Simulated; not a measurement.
# Calculated records

```cif
data_csna
_symmetry_space_group_name_H-M 'Pm-3m'
_symmetry_Int_Tables_number 221
_cell_length_a 5.0962
_cell_length_b 5.0962
_cell_length_c 5.0962
_cell_angle_alpha 90.000
_cell_angle_beta 90.000
_cell_angle_gamma 90.000
_cell_volume 132.36
loop_
_atom_site_label
_atom_site_type_symbol
_atom_site_symmetry_multiplicity
_atom_site_Wyckoff_symbol
_atom_site_fract_x
_atom_site_fract_y
_atom_site_fract_z
_atom_site_occupancy
Cs1 Cs 1 a 0.00000 0.00000 0.00000 1
Na1 Na 1 b 0.50000 0.50000 0.50000 1
_calc_subject 'CsNa (built on the sites of a database entry of LiAg): the cell at rest'
_calc_method 'DFT PBEsol, scalar-relativistic, plane waves, PAW'
_calc_program 'unnamed code'
_calc_settings_of_one_run 'cutoff 420 eV, 8×8×8 k-mesh, Methfessel-Paxton occupations, smearing width 0.15 eV'
_calc_cost '4 runs, 13 s in all on 4 threads of Arm Neoverse V2, shared host (the runs of this entry)'
_calc_notes 'The structure was built from a prototype and need not be the compound’s stable phase. Spin-orbit coupling is left out, which can matter for the heavy elements here. The starting cell was built on a prototype and not taken from a measurement, so the phase need not exist.'
_calc_space_group_after_relaxation_within_0p01_a 'Pm-3m'
_calc_lattice_constant_a '5.096 Å'
_calc_lattice_constant_b '5.096 Å'
_calc_lattice_constant_c '5.096 Å'
_calc_volume_per_atom '66.2 Å³'
```

[Logs are printed without paths, hosts, clocks, repeated set-up lines and the standing remarks that a program may print on its own settings, such as how far it seeks lower states.]

[Hosts, paths, dates, database ids (printed as entryN), source tags and the programs' standing remarks are cut or masked in the printed files.]
